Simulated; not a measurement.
**ScI3 monolayer in a perpendicular field**

Wanted: the out-of-plane response of the ScI3 monolayer. A positive field points along +c.

Program: an electronic-structure code. Level of theory: plane-wave DFT, PBE-D3(BJ), built-in PAW. Results are calculated unless marked as measured.

Most raw output is cut from this account.

**1. The structure**

The cell holds 8 atoms: 6 I and 2 Sc. Its edges and angles: a = 7.628 Å, b = 7.628 Å, c = 37.978 Å, α = 90.0°, β = 90.0°, γ = 120.0°. Vacuum lies along c.

**2. Relaxation**

The starting cell is a guess, so the in-plane lattice and the atoms are relaxed first, with the slab cut off from its images along the normal.

File input.yaml:

```yaml
crystal:
  lattice:
    - [7.6275, 0.0, 0.0]
    - [-3.81375, 6.6056087674, 0.0]
    - [0.0, 0.0, 37.9781399995]
  atoms:
    - { symbol: I, position: [0.64, 0.0, 0.4542086579] }
    - { symbol: I, position: [0.0, 0.64, 0.4542086579] }
    - { symbol: I, position: [0.36, 0.36, 0.4542086579] }
    - { symbol: Sc, position: [0.3333333333, 0.6666666667, 0.5] }
    - { symbol: Sc, position: [0.6666666667, 0.3333333333, 0.5] }
    - { symbol: I, position: [0.36, 0.0, 0.5457913421] }
    - { symbol: I, position: [0.0, 0.36, 0.5457913421] }
    - { symbol: I, position: [0.64, 0.64, 0.5457913421] }
  periodic: [true, true, false]
kpoints:
  mp_grid: { grid: [6, 6, 1] }
hamiltonian:
  xc: pbe
  dispersion: d3bj
scf:
  occupations: { method: fermi_dirac, width: 0.05 }
  convergence: { dr2_threshold: 1.0e-09 }
relax:
  f_tol: 0.004
  max_steps: 90
  cell: {}
output:
  write_potential: true
  write_density: true
  volumetric_format: npy
```

Command:

```
$ dft run input.yaml --threads 4 --pin off --max-ram 6144MiB --backend cpu --events-out ev --progress --plain --runs-dir out
```

Elapsed: 96 s, on 4 threads of Intel Xeon Platinum 8375C at 2.90GHz (Ice Lake), shared host; peak memory 3.6 GiB; 6.1 min of CPU time.

Step by step:

```
step  energy less that of the first step (eV)  largest force component (eV/Å)  volume (Å³)
   1                                   0.0000                          0.5544      1913.50
   2                                  -0.3351                          0.2172      1849.78
   3                                  -0.4508                          0.0532      1787.41
   4                                  -0.5224                          0.0287      1670.58
   5                                  -0.5237                          0.0127      1679.63
   6                                  -0.5239                          0.0002      1679.46
  7*                                  -0.5201                          0.0001      1679.46
```

Relaxation steps marked * repeat the geometry before them on a plane-wave basis chosen anew for their cell, so energy and pressure can jump there.

The run keeps the 12 symmetry operations that it works with, so distortions that break them were not tested.

```csv
cell as run,before,after,change
a (Å),7.628,7.146,-6.3 %
b (Å),7.628,7.146,-6.3 %
```

The atoms that moved most (Å, along periodic axes as changes of fractional coordinates times the final cell, across vacuum about the mean position):

| atom | dx | dy | dz | length |
| --- | --- | --- | --- | --- |
| I3 | -0.053 | -0.092 | 0.062 | 0.123 |
| I1 | 0.106 | 0.000 | 0.062 | 0.123 |
| I2 | -0.053 | 0.092 | 0.062 | 0.123 |
| I7 | 0.053 | -0.092 | -0.062 | 0.123 |
| I8 | 0.053 | 0.092 | -0.062 | 0.123 |
| I6 | -0.106 | 0.000 | -0.062 | 0.123 |

Numbers from this step:

- gap on the k-mesh: 2.043 eV

The lattice constant a goes from 7.628 to 7.146 Å.

**3. Atoms held, field 0**

A sawtooth potential applies the field, turning back in the middle of the vacuum. With the dipole correction the typed value is the field outside the slab. The induced dipole is small, so the SCF threshold is tight.

The cell differs from the one that the last finished run ended in (c 37.978 → 21.355 Å).

File input.yaml:

```yaml
crystal:
  lattice:
    - [7.1458364949, 0.0, 0.0]
    - [-3.5729182475, 6.1884759359, 0.0]
    - [0.0, 0.0, 21.3548346586]
  atoms:
    - { symbol: I, position: [0.6548998747, 0.0, 0.421450231] }
    - { symbol: I, position: [0.0, 0.6548998747, 0.421450231] }
    - { symbol: I, position: [0.3451001253, 0.3451001253, 0.421450231] }
    - { symbol: Sc, position: [0.3333333333, 0.6666666667, 0.5] }
    - { symbol: Sc, position: [0.6666666667, 0.3333333333, 0.5] }
    - { symbol: I, position: [0.3451001253, 0.0, 0.578549769] }
    - { symbol: I, position: [0.0, 0.3451001253, 0.578549769] }
    - { symbol: I, position: [0.6548998747, 0.6548998747, 0.578549769] }
kpoints:
  mp_grid: { grid: [6, 6, 1] }
  band_path:
    path: [[0, 0, 0], [0.5, 0, 0], [0.33333333, 0.33333333, 0], [0, 0, 0]]
    npoints: 16
hamiltonian:
  xc: pbe
  dispersion: d3bj
scf:
  occupations: { method: fermi_dirac, width: 0.02585 }
  convergence: { dr2_threshold: 1.0e-10 }
efield:
  axis: 3
  dipole_correction: true
  ramp_position: 0.97
  ramp_width: 0.06
  amplitude: 0
output:
  dos: { projected: true, e_range: [-6, 5] }
  write_potential: true
  write_density: true
  volumetric_format: npy
  elf: true
```

It took 37 s on 4 threads; peak memory 3.2 GiB; 2.4 min of CPU time.

Numbers from this step:

| Quantity | Value |
| --- | --- |
| dipole along the normal | 1.47e-6 e·Å |
| gap along the path | 2.043 eV |
| smallest direct gap along the path | 2.260 eV |
| ionisation energy, upper face | 6.126 eV |
| electron affinity, upper face | 4.084 eV |
| gap, the smaller of path and mesh | 2.043 eV |

Running mean over a fixed 2.5 Å (it still follows the layers) of the planar mean; the ramp of the sawtooth is left out. Table of electron's electrostatic potential energy less the Fermi level by z:

| z (Å) | electron's electrostatic potential energy less the Fermi level (eV) |
| --- | --- |
| 2.97 | 5.12 |
| 3.41 | 5.12 |
| 3.86 | 5.12 |
| 4.15 | 5.12 |
| 4.60 | 5.12 |
| 5.04 | 5.12 |
| 5.49 | 5.11 |
| 5.93 | 5.09 |
| 6.23 | 5.04 |
| 6.67 | 4.82 |
| 7.12 | 4.07 |
| 7.56 | 2.94 |
| 8.01 | 1.80 |
| 8.45 | 0.505 |
| 8.75 | -0.282 |
| 9.19 | -1.35 |
| 9.64 | -2.14 |
| 10.08 | -2.30 |
| 10.53 | -2.44 |
| 10.83 | -2.44 |
| 11.27 | -2.30 |
| 11.72 | -2.14 |
| 12.16 | -1.35 |
| 12.61 | -0.282 |
| 12.90 | 0.505 |
| 13.35 | 1.80 |
| 13.79 | 2.94 |
| 14.24 | 4.07 |
| 14.68 | 4.82 |
| 15.13 | 5.04 |
| 15.42 | 5.09 |
| 15.87 | 5.11 |
| 16.31 | 5.12 |
| 16.76 | 5.12 |
| 17.20 | 5.12 |
| 17.50 | 5.12 |
| 17.94 | 5.12 |
| 18.39 | 5.12 |

The density of states has structure finer than the step of the table below, so its rows give means over 0.25 eV, whole bins alone (the curve runs from -6 to 3.02 eV). Peaks (eV: height): -2.640: 35.6, -2.580: 38.7, -1.480: 37.8, 1.110: 39.3, 1.550: 68.4, 2.710: 60.8, 2.770: 54.4.

Table of density of states by energy, zero at the Fermi level of the run, which the smearing sets inside the gap; means over each step:

```
energy (eV)  density of states (states/eV a cell)
      -4.50                                     0
      -4.25                                  8.00
      -4.00                                  8.59
      -3.75                                  6.03
      -3.50                                  14.7
      -3.25                                  8.67
      -3.00                                  8.39
      -2.75                                  13.1
      -2.50                                  13.8
      -2.25                                  15.8
      -2.00                                  10.6
      -1.75                                  12.5
      -1.50                                  16.7
      -1.25                                  7.76
      -1.00                                  1.05
      -0.75                                     0
      -0.50                                     0
      -0.25                                     0
       0.00                                     0
       0.25                                     0
       0.50                                     0
       0.75                                     0
       1.00                                  5.80
       1.25                                  14.3
       1.50                                  13.6
       1.75                                  13.6
       2.00                                     0
       2.25                                     0
       2.50                                  13.5
       2.75                                  18.3
```

Projected DOS per atom over height of the atomic layer and energy from the Fermi level. Layers: I3 Sc2 I3 from below.

Ten even steps from '0' (0.0 states/eV) to '9' (6.7 states/eV), each cell a mean:
```
060
030
010
090
070
000
000
000
000
000
202
202
303
313
111
202
202
101
000
000
000
000
```
Columns: height of the atomic layer (Å) from 9 to 12.4; rows upwards: energy from the Fermi level (eV) from -5.96 to 2.95.

Electronic bands along the path, in eV, zero at the Fermi level of the run, which the smearing sets inside the gap:

```csv
point,band 59,band 60,band 61,band 62,band 63,band 64,band 65,band 66
Γ,-1.44,-1.44,-1.01,-1.01,1.31,1.31,1.34,1.39
halfway,-1.75,-1.50,-1.48,-1.18,1.19,1.26,1.39,1.60
M,-1.82,-1.61,-1.51,-1.22,1.04,1.12,1.44,1.52
halfway,-1.72,-1.67,-1.45,-1.30,1.06,1.09,1.33,1.54
K,-1.68,-1.68,-1.41,-1.41,1.08,1.08,1.23,1.56
halfway,-1.61,-1.54,-1.49,-1.25,1.20,1.21,1.36,1.58
Γ,-1.44,-1.44,-1.01,-1.01,1.31,1.31,1.34,1.39
```

Electrostatic potential energy in the ca plane at fractional y = 0.333, with atoms of I and Sc within 0.2 Å of it. With pseudopotentials it is smooth inside the atoms' cores, unlike the true potential.

Ten even steps from '0' (-22 eV) to '9' (4 eV), each cell a mean:
```
99999999999999999999999998308960589999999999
99999999999999999999999888511212799999999999
99999999999999999999988777753246899999999999
99999999999999999999886423567788999999999999
99999999999999999999873000157899999999999999
99999999999999999999861000037899999999999999
99999999999999999999850000037899999999999999
99999999999999999999862000057899999999999999
99999999999999999988776322478999999999999999
99999999999999999863356767789999999999999999
99999999999999998511104788899999999999999999
99999999999999997228931689999999999999999999
99999999999999997139950689999999999999999999
99999999999999998315612799999999999999999999
99999999999999998621126899999999999999999999
99999999999999999876678999987678999999999999
99999999999999999999899999741125899999999999
99999999999999999999999998503521699999999999
99999999999999999999999998319971589999999999
```
Columns run along c (16.0 Å, from fractional 0.09 to 0.84 of the cell; values clipped at the 3rd and 97th percentile), rows up along a (7.1 Å). Atoms in or near the plane, at fractional coordinates: I at (0.42, 0.35), Sc at (0.50, 0.67), I at (0.58, 0.00).

Valence density in the ca plane at fractional y = 0.333, with atoms of I and Sc within 0.2 Å of it. It is the smooth field of the valence electrons, not physical close to the nuclei.

Ten steps, logarithmic in the rise over the least value, from '0' (0 e/Å³) to '9' (16 e/Å³), each cell a mean:
```
00000000000000000000000001358984210000000000
00000000000000000000000001246653200000000000
00000000000000000000000011233332100000000000
00000000000000000000001222222211000000000000
00000000000000000000012566411100000000000000
00000000000000000000014787520000000000000000
00000000000000000000014787620000000000000000
00000000000000000000113566410000000000000000
00000000000000000011122232110000000000000000
00000000000000000123332110000000000000000000
00000000000000001245643210000000000000000000
00000000000000001369973210000000000000000000
00000000000000002379984210000000000000000000
00000000000000001358863210000000000000000000
00000000000000001234432100001100000000000000
00000000000000000112221100112221000000000000
00000000000000000001110001233432100000000000
00000000000000000000000001247764210000000000
00000000000000000000000001359985210000000000
```
Columns run along c (16.0 Å, from fractional 0.09 to 0.84 of the cell), rows up along a (7.1 Å). Atoms in or near the plane, at fractional coordinates: I at (0.42, 0.35), Sc at (0.50, 0.67), I at (0.58, 0.00).

ELF in the ca plane at fractional y = 0.333, with atoms of I and Sc within 0.2 Å of it. It is the smooth field of the valence electrons, not physical close to the nuclei.

Values, 10 rows by 16 columns, each cell a mean:
```
0.00 0.00 0.00 0.00 0.00 0.00 0.02 0.05 0.10 0.63 0.39 0.65 0.60 0.11 0.00 0.00
0.00 0.00 0.00 0.00 0.00 0.01 0.04 0.10 0.07 0.39 0.69 0.68 0.34 0.04 0.00 0.00
0.00 0.00 0.00 0.00 0.00 0.01 0.04 0.07 0.47 0.50 0.24 0.18 0.03 0.00 0.00 0.00
0.00 0.00 0.00 0.00 0.00 0.01 0.06 0.09 0.51 0.49 0.05 0.03 0.00 0.00 0.00 0.00
0.00 0.00 0.00 0.00 0.01 0.18 0.53 0.61 0.35 0.19 0.10 0.04 0.01 0.00 0.00 0.00
0.00 0.00 0.00 0.00 0.09 0.54 0.70 0.53 0.60 0.08 0.07 0.03 0.01 0.00 0.00 0.00
0.00 0.00 0.00 0.01 0.12 0.63 0.61 0.30 0.63 0.11 0.03 0.01 0.00 0.00 0.00 0.00
0.00 0.00 0.00 0.00 0.07 0.50 0.71 0.57 0.60 0.14 0.33 0.23 0.05 0.00 0.00 0.00
0.00 0.00 0.00 0.00 0.01 0.14 0.47 0.57 0.26 0.51 0.68 0.70 0.37 0.04 0.00 0.00
0.00 0.00 0.00 0.00 0.00 0.00 0.03 0.05 0.10 0.64 0.37 0.63 0.60 0.11 0.00 0.00
```
Columns run along c (16.0 Å, from fractional 0.09 to 0.84 of the cell), rows up along a (7.1 Å). Atoms in or near the plane, at fractional coordinates: I at (0.42, 0.35), Sc at (0.50, 0.67), I at (0.58, 0.00).

The gap is 2.04 eV, with the valence edge 6.13 eV and the conduction edge 4.08 eV under the upper vacuum level. Spin-orbit coupling, left out in this run, matters for the bands of elements this heavy.

**4. Single point, field 0.1 V/Å**

Changes to input.yaml since step 3:

```diff
@@ -30,5 +30,4 @@
   ramp_width: 0.06
-  amplitude: 0
+  amplitude: 0.1
 output:
-  dos: { projected: true, e_range: [-6, 5] }
   write_potential: true
@@ -36,2 +35 @@
   volumetric_format: npy
-  elf: true
```

Run time: 37 s. Hardware: 4 threads; peak memory 3 GiB.

The dipole is 0.131 e·Å, and the gap 2.042 eV.

**5. Single point, field -0.1 V/Å**

Changes to input.yaml since step 4:

```diff
@@ -30,3 +30,3 @@
   ramp_width: 0.06
-  amplitude: 0.1
+  amplitude: -0.1
 output:
```

Elapsed: 36 s, on 4 threads; peak memory 3 GiB; 2.4 min of CPU time.

The dipole is -0.131 e·Å, and the gap 2.042 eV.

**6. Response, atoms held**

This step: plane-wave DFT, PBE-D3(BJ), built-in PAW; response to a field along the normal, atoms held.

The dipoles give the slope, and the difference of two potentials shows where the field is screened.

Numbers from this step:

```yaml
equivalent_conductor_thickness_p_eps_0ae: 5.368 Å
distance_between_the_outer_atoms: 3.355 Å
```

Dipole of the cell against applied field:

```csv
applied field (V/Å),dipole of the cell (e·Å)
-0.1000,-0.131
0.0000,1.5e-6
0.1000,0.131
```

Local field over the applied field, running mean. From the potentials at -0.1 and 0.1 V/Å; running mean over 2.5 Å. The local field over applied field by z:

z (Å), local field over applied field and a bar from the least value:
```
      4.5      0.999 ##############################
      5.0      0.995 ##############################
      5.5      0.986 ##############################
      6.0      0.960 #############################
      6.5      0.898 ###########################
      7.0      0.780 ######################
      7.5      0.619 #################
      8.0      0.443 ###########
      8.5      0.280 #####
      9.0      0.166 #
      9.5      0.125 
     10.0      0.126 
     10.5      0.129 
     11.0      0.128 
     11.5      0.125 
     12.0      0.130 
     12.5      0.191 ##
     13.0      0.324 #######
     13.5      0.495 #############
     14.0      0.668 ###################
     14.5      0.820 ########################
     15.0      0.921 ###########################
     15.5      0.970 #############################
     16.0      0.990 ##############################
     16.5      0.997 ##############################
     17.0      0.999 ##############################
```

Electrons, planar mean, per unit field. The induced electron density by z:

z (Å), induced electron density (e/Å³ per V/Å) and a bar from the least value:
```
      4.5    0.00001 ###############
      5.0    0.00002 ###############
      5.5    0.00006 ###############
      6.0    0.00019 ################
      6.5    0.00052 ##################
      7.0    0.00133 #####################
      7.5    0.00276 ###########################
      8.0    0.00337 ##############################
      8.5    0.00152 ######################
      9.0    0.00077 ###################
      9.5   -0.00009 ###############
     10.0   -0.00132 #########
     10.5   -0.00047 #############
     11.0    0.00089 ###################
     11.5    0.00102 ####################
     12.0    0.00002 ###############
     12.5   -0.00114 ##########
     13.0   -0.00201 ######
     13.5   -0.00348 
     14.0   -0.00232 #####
     14.5   -0.00103 ###########
     15.0   -0.00039 ##############
     15.5   -0.00014 ###############
     16.0   -0.00004 ###############
     16.5   -0.00001 ###############
     17.0    0.00000 ###############
```

The smaller of the gaps on the path and on the k-mesh, counted as 0 under 0.03 eV. The gap stays at 2.04 eV for applied field from -0.1 to 0.1 V/Å.

By hand: between -0.1 and 0.1 V/Å the dipole changes by 0.2624 e·Å, a slope of 1.312 e·Å²/V. A perfect conductor of thickness t has p = ε₀AEt, so t = 180.95 × 1.312 / 44.222 = 5.37 Å (e/ε₀ = 180.95 V·Å, A in Å²).

The induced dipole is that of a conductor 5.37 Å thick.

**7. Results**

| Property | Result |
| --- | --- |
| gap without field | 2.04 eV |
| ionisation energy, upper face | 6.13 eV |
| electron affinity, upper face | 4.08 eV |
| equivalent conductor thickness, atoms held | 5.37 Å |

What this shows: The induced dipole equals that of a perfect conductor 5.37 Å thick, while the outer atoms lie 3.35 Å apart; an out-of-plane ε follows only once a thickness t is chosen, by 1 − 1/ε = 5.37 Å / t. The gap stays within 0.01 eV of 2.04 eV over the fields run, up to 0.1 V/Å in size. Semilocal functionals give gaps that are too small, and excitons are not included. Spin-orbit coupling is left out, which matters for the bands of elements this heavy.

[Logs are printed without paths, hosts, clocks, repeated set-up lines and the standing remarks that a program may print on its own settings, such as how far it seeks lower states.]

[Hosts, paths, dates, database ids (printed as entryN), source tags and the programs' standing remarks are cut or masked in the printed files.]

[Maps of the electrostatic potential energy from the program leave out the sawtooth potential of an applied field or a dipole correction, so their vacuum need not be flat; planar profiles and work functions include it.]

[The density of states shown here was stored with 400 of the rows of the run's finer table, so its peaks can read low, often by over a quarter, or be missed, and its means over a window can be off by a tenth or more.]
